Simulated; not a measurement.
# Phonon-limited resistivity of CeFe2 (Fd-3m), part 3 of 4

Aim: how strongly do electrons couple to phonons in CeFe2 (Fd-3m), and what resistivity does that give?

DFT PBEsol, scalar-relativistic, plane waves, PAW, the trivalent lanthanide norm-conserving with 4f in the core; PAW set nc+soft_1.

So far, resistivity at 300 K (μΩ cm): step 5 (electron–phonon run: q 2×2×2, k 4×4×4, scattering 8×8×8) 33.6. Also log mean phonon energy ħω_log, spin up (meV): step 5 14.3. The relaxed cell has a = 7.384 Å (conventional setting).

### 6. Coupling and resistivity: q 2×2×2, k 6×6×6, scattering 8×8×8

The next rung changes the k mesh of the density and its response.

Contents of input.yaml:

```yaml
crystal:
  lattice:
    - [0.0, 3.691983993, 3.691983993]
    - [3.691983993, 0.0, 3.691983993]
    - [3.691983993, 3.691983993, 0.0]
  atoms:
    - { symbol: Ce, position: [0.0, 0.0, 0.0], spin: -0.27 }
    - { symbol: Ce, position: [0.25, 0.25, 0.25], spin: -0.27 }
    - { symbol: Fe, position: [0.625, 0.625, 0.625], spin: 2.39 }
    - { symbol: Fe, position: [0.125, 0.625, 0.625], spin: 2.39 }
    - { symbol: Fe, position: [0.625, 0.625, 0.125], spin: 2.39 }
    - { symbol: Fe, position: [0.625, 0.125, 0.625], spin: 2.39 }
kpoints:
  mp_grid: { grid: [6, 6, 6] }
hamiltonian:
  xc: pbesol
  pseudopotentials:
    kind: paw
    paw:
      Ce: "pseudopotentials/pbe/nc/lanthanide_3plus/Ce.nc.paw"
      folder: soft_1
    xc_functional: pbe
scf:
  occupations: { method: gaussian, width: 0.15 }
output:
  eigenvalues: true
  populations: true
magnetization:
  spin_polarized: true
phonons:
  method: dfpt
  qmesh: [2, 2, 2]
  temperatures: { t_max: 1000, t_step: 50 }
  qpath:
    path:
      - [[0.0, 0.0, 0.0], [0.5, 0.0, 0.5], [0.625, 0.25, 0.625]]
      - [[0.375, 0.375, 0.75], [0.0, 0.0, 0.0], [0.5, 0.5, 0.5], [0.5, 0.25, 0.75], [0.5, 0.0, 0.5]]
    npoints: 10
  electrical_resistivity:
    mesh: [8, 8, 8]
    temperatures: [20.0, 50.0, 80.0, 100.0, 150.0, 200.0, 273.0, 300.0, 400.0, 500.0, 600.0, 800.0]
```

The mesh is denser.

Launch:

```
$ dft run input.yaml --threads 8 --pin off --max-ram 20480MiB --backend cpu --events-out ev --progress --plain --runs-dir out
```

Numbers of over 12 decimals in the logs are rounded to 6 here.

The program printed:

```text
[...]
Crystal: 6 atoms, lattice volume = 100.649 Å³
Basis set: ecut = 653.07327 eV, 3839 PW (Γ), exchange–correlation on 96×96×96 points (8 copies of the dense FFT grid, shifted against one another)
Bands: 58, of which v1, the nominal top of the filled ones, is band 43 counted from 1 (42 counted from 0)
Symmetry: 48 space group operations
[...]
k-points: 16 of 216
[...]
Starting moments: Σ|m| = 10.1 μB on 6 of 6 sites
[...]
SCF 1 converged in 15 iterations: F = -19735.592719 eV  dr2 = 3.42e-9
[...]
SCF iter   6: F=-19735.592719 eV  HF=-19735.592719 eV  |F-HF|=3.64e-12  |Δ(HF+E_count)|=  7.28e-12  Δρ=3.24e-8 (↑2.65e-8 ↓3.24e-8)  dr2=3.52e-12  dr2_m=2.39e-14  M=7.572 μB ∫|m|=9.726 μB  ethr=1.00e-12  ⟨swp⟩=4.0  Hψ=6608  notcnv=0
SCF 2 converged in 6 iterations: F = -19735.592719 eV  dr2 = 3.52e-12
[...]
SCF iter   8: F=-19735.592719 eV  HF=-19735.592719 eV  |F-HF|=7.28e-12  |Δ(HF+E_count)|=  7.28e-12  Δρ=3.35e-8 (↑1.40e-8 ↓3.35e-8)  dr2=2.55e-12  dr2_m=9.56e-14  M=7.572 μB ∫|m|=9.726 μB  ethr=1.00e-12  ⟨swp⟩=1.7  Hψ=2602  notcnv=0
SCF 3 converged in 8 iterations: F = -19735.592719 eV  dr2 = 2.55e-12
[...]
SCF iter   6: F=-19735.592719 eV  HF=-19735.592719 eV  |F-HF|=3.64e-12  |Δ(HF+E_count)|=  7.28e-12  Δρ=3.31e-8 (↑2.72e-8 ↓3.31e-8)  dr2=3.69e-12  dr2_m=2.40e-14  M=7.572 μB ∫|m|=9.726 μB  ethr=1.00e-12  ⟨swp⟩=1.1  Hψ=3852  notcnv=0
SCF 4 converged in 6 iterations: F = -19735.592719 eV  dr2 = 3.69e-12
[...]
SCF converged after 6 iterations
Magnetization: 7.5724 μB (46.7862 up, 39.2138 down)
Absolute magnetization: 9.7255 μB (∫|ρ↑−ρ↓|, with the PAW one-centre terms)
[...]
Per-site moments (μB) at R_I (Å): [(-0.248307, 1.262758), (-0.248307, 1.262758), (2.148113, 1.076884), (2.148113, 1.076884), (2.148113, 1.076884), (2.148113, 1.076884)]
Free energy (F): -19735.592719 eV
[...]
Internal energy: -19735.514398 eV  (E = F + TS)
E sigma→0 (E₀):  -19735.553558 eV
Entropy (-TS):   -0.078321 eV (-13.054 meV/atom)
Fermi energy:    16.353497 eV
[...]
--- Band table (eV; the first three rows and the last of 32) ---
  k-point 0 ↑: bands = [... 39 lower, 14.9936, 14.9947, 14.9947, 15.0317, 15.0317, 16.2178, 16.2178, 16.2178, ... 11 higher]
  k-point 1 ↑: bands = [... 39 lower, 14.9837, 15.0252, 15.0252, 15.4612, 15.4612, 16.0698, 16.1825, 16.1825, ... 11 higher]
  k-point 2 ↑: bands = [... 39 lower, 14.6526, 14.9640, 15.0265, 15.0265, 15.2621, 15.2621, 16.2177, 16.6643, ... 11 higher]
  k-point 15 ↓: bands = [... 39 lower, 16.1305, 16.4695, 16.4695, 17.0155, 17.0155, 17.4615, 17.4615, 18.0135, ... 11 higher]
[...]
ASR residual: 3.735e-5 → 0.000e0 eV/Å²; symmetrization residual: 1.018e-7 eV/Å²
  ASR residual per site (eV/Å²): 3.60e-6 3.60e-6 3.73e-5 3.73e-5 3.73e-5 3.73e-5
[...]
--- Phonons (arbitrary-q DFPT): 3 irreducible q on the 2×2×2 mesh ---
[...]
interpolated dispersion: 62 rows × 18 modes
[...]
--- Electrical resistivity: potentials and phonons of a 2×2×2 supercell ---
[...]
at the Fermi level of each mesh (of a tensor a third of its trace):
[...]
8×8×8     up              1.4455              2.5909    0.2436    0.2576          13.843
          8×8×8   down              5.6389              2.6215    0.7234    0.7473          16.037
          4×4×4     up              1.3396              2.1387    0.2536    0.2643          13.365
          4×4×4   down              4.2956              2.3987    0.5398    0.5656          16.069
  resistivity on the deck's mesh, µΩ·cm:
[...]
20.00     1.0745e-1             yes     1.0745e-1     1.0745e-1     1.0745e-1       1.8098e-1         1.1517e-1
     50.00      1.9737e0              no      1.9737e0      1.9737e0      1.9737e0        2.4195e0          1.9634e0
     80.00      5.6168e0              no      5.6168e0      5.6168e0      5.6168e0        6.1457e0          5.5436e0
    100.00      8.2970e0              no      8.2970e0      8.2970e0      8.2970e0        8.7924e0          8.1820e0
    150.00      1.4875e1              no      1.4875e1      1.4875e1      1.4875e1        1.5333e1          1.4669e1
    200.00      2.1170e1              no      2.1170e1      2.1170e1      2.1170e1        2.1701e1          2.0886e1
    273.00      3.0095e1              no      3.0095e1      3.0095e1      3.0095e1        3.0848e1          2.9707e1
    300.00      3.3352e1              no      3.3352e1      3.3352e1      3.3352e1        3.4217e1          3.2928e1
    400.00      4.5274e1              no      4.5274e1      4.5274e1      4.5274e1        4.6687e1          4.4716e1
    500.00      5.6967e1              no      5.6967e1      5.6967e1      5.6967e1        5.9132e1          5.6267e1
    600.00      6.8409e1              no      6.8409e1      6.8409e1      6.8409e1        7.1496e1          6.7556e1
    800.00      9.0609e1              no      9.0609e1      9.0609e1      9.0609e1        9.5909e1          8.9411e1
[...]
vibrations of 8 cells: unjudged by the run; compare a larger repeat
[...]
--- Löwdin populations: 6 sites ---
  site symbol       q [e]    m [muB]
     0     Ce     11.4587    -0.5883
     1     Ce     11.4587    -0.5883
     2     Fe     15.5981     2.2188
     3     Fe     15.5981     2.2188
     4     Fe     15.5981     2.2188
     5     Fe     15.5981     2.2188
  spilling = 0.008025 (of n_electrons = 86.000000)
```

Elapsed: 14 min, on 8 threads of Arm Neoverse N1, shared host; peak memory 5.4 GiB.

Numbers from this step:

```yaml
magnetization: 7.572 μB
absolute_magnetization: 9.726 μB
site_moments: -0.2483, -0.2483, 2.148, 2.148, 2.148, 2.148 μB
zero_point_energy: 0.1602 eV/cell
highest_frequency_solved_or_plainly_interpolated: 201.8 cm⁻¹
debye_temperature_second_moment: 279 K
resistivity_at_300_k: 33.35 μΩ cm
resistivity_times_mean_free_path: 11.4, 11.4, 11.4 × 10⁻¹⁶ Ω m² (xx, yy, zz)
coupling_constant_lambda_spin_up: 0.2436
coupling_constant_lambda_spin_down: 0.7234
log_mean_phonon_energy_omega_log_spin_up: 13.84 meV
log_mean_phonon_energy_omega_log_spin_down: 16.04 meV
density_of_states_at_the_fermi_level_spin_up: 1.445 states/eV a spin and cell
density_of_states_at_the_fermi_level_spin_down: 5.639 states/eV a spin and cell
transport_coupling_constant_lambda_tr_spin_up: 0.2576, 0.2576, 0.2576 (xx, yy, zz)
transport_coupling_constant_lambda_tr_spin_down: 0.7473, 0.7473, 0.7473 (xx, yy, zz)
```

One curve a spin channel. Eliashberg function α²F against phonon energy:

| phonon energy (meV) | α²F up | α²F tr up | α²F down | α²F tr down |
| --- | --- | --- | --- | --- |
| 2 | 7.2e-4 | 6.5e-4 | 0.00102 | 1.0e-3 |
| 4 | 0.00660 | 0.00769 | 0.0102 | 0.0128 |
| 6 | 0.0193 | 0.0219 | 0.0320 | 0.0558 |
| 8 | 0.0536 | 0.0581 | 0.0890 | 0.130 |
| 10 | 0.00566 | 0.00616 | 0.00640 | 0.00912 |
| 12 | 0.160 | 0.167 | 0.339 | 0.389 |
| 14 | 0.139 | 0.160 | 0.245 | 0.259 |
| 16 | 0.0965 | 0.113 | 0.481 | 0.565 |
| 18 | 0.0383 | 0.0403 | 0.119 | 0.0992 |
| 20 | 0.0488 | 0.0492 | 0.309 | 0.227 |
| 22 | 0.287 | 0.299 | 2.22 | 2.01 |
| 24 | 0.138 | 0.140 | 0.385 | 0.329 |

By its own test the run is not converged in the mesh. λ = 0.626 and 33.4 μΩ cm at 300 K, against 0.613 and 33.6 in the run with q 2×2×2, k 4×4×4, scattering 8×8×8 (+2.1 % and -0.6 %). By the run's own test λ of one spin channel moves by 25 % between its two finest scattering meshes.

[end of part 3 of 4]

[Logs are printed without paths, hosts, clocks, repeated set-up lines and the standing remarks that a program may print on its own settings, such as how far it seeks lower states.]

[Hosts, paths, dates, database ids (printed as entryN), source tags and the programs' standing remarks are cut or masked in the printed files.]
